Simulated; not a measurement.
```cif
data_zr4bp
_symmetry_space_group_name_H-M 'P 1'
_symmetry_Int_Tables_number 1
_cell_length_a 3.2100
_cell_length_b 3.2100
_cell_length_c 27.7181
_cell_angle_alpha 90.000
_cell_angle_beta 90.000
_cell_angle_gamma 120.000
_cell_volume 247.35
loop_
_atom_site_label
_atom_site_type_symbol
_atom_site_fract_x
_atom_site_fract_y
_atom_site_fract_z
_atom_site_occupancy
Zr1 Zr 0.33333 0.66667 0.30666 1
Zr2 Zr 0.00000 0.00000 0.39948 1
Zr3 Zr 0.33333 0.66667 0.49107 1
Zr4 Zr 0.00000 0.00000 0.58704 1
P5 P 0.00000 0.00000 0.67922 1
B6 B 0.66667 0.33333 0.65389 1
_calc_subject 'Simulated STM of honeycomb BP on Zr(0001)'
_calc_method 'plane-wave DFT, PBE-D3(BJ), built-in PAW; Tersoff-Hamann images (and 1 further level or step)'
_calc_program 'unnamed code'
_calc_settings_of_one_run 'cutoff 420 eV, 24×24×1 k-mesh, Fermi-Dirac occupations, smearing width 0.05 eV, surface honeycomb BP on Zr(0001), biases (-0.2, -0.7, -1.5, 0.2, 0.7, 1.5) V, heights (3, 4.5) Å'
_calc_cost '4 runs, 4.4 min in all on 2 threads of Arm Neoverse N1, shared host (the runs of this entry)'
_calc_notes 'The program’s warnings: published levels not confirmed and xc potential rough in thin density. The metal is strained in the plane to fit the layer, and one registry was run. Spin-orbit coupling is left out.'
_calc_work_function '5.33 eV'
_calc_filled_states_sample_bias_minus_0p2_v_setpoint_the_mean_density_at_3_a 'corrugation 0.77 Å, highest over P'
_calc_filled_states_sample_bias_minus_0p2_v_setpoint_the_mean_density_at_4p5_a 'corrugation 0.22 Å, highest over P'
_calc_filled_states_sample_bias_minus_0p7_v_setpoint_the_mean_density_at_3_a 'corrugation 0.62 Å, highest over P'
_calc_filled_states_sample_bias_minus_0p7_v_setpoint_the_mean_density_at_4p5_a 'corrugation 0.22 Å, highest over P'
_calc_filled_states_sample_bias_minus_1p5_v_setpoint_the_mean_density_at_3_a 'corrugation 0.65 Å, highest over P'
_calc_filled_states_sample_bias_minus_1p5_v_setpoint_the_mean_density_at_4p5_a 'corrugation 0.25 Å, highest over P'
_calc_empty_states_sample_bias_plus_0p2_v_setpoint_the_mean_density_at_3_a 'corrugation 0.72 Å, highest over P'
_calc_empty_states_sample_bias_plus_0p2_v_setpoint_the_mean_density_at_4p5_a 'corrugation 0.20 Å, highest over P'
_calc_empty_states_sample_bias_plus_0p7_v_setpoint_the_mean_density_at_3_a 'corrugation 0.52 Å, highest over P'
_calc_empty_states_sample_bias_plus_0p7_v_setpoint_the_mean_density_at_4p5_a 'corrugation 0.14 Å, highest over P'
_calc_empty_states_sample_bias_plus_1p5_v_setpoint_the_mean_density_at_3_a 'corrugation 0.41 Å, highest over P'
_calc_empty_states_sample_bias_plus_1p5_v_setpoint_the_mean_density_at_4p5_a 'corrugation 0.093 Å, highest over P'
```

[Logs are printed without paths, hosts, clocks, repeated set-up lines and the standing remarks that a program may print on its own settings, such as how far it seeks lower states.]

[Hosts, paths, dates, database ids (printed as entryN), source tags and the programs' standing remarks are cut or masked in the printed files.]
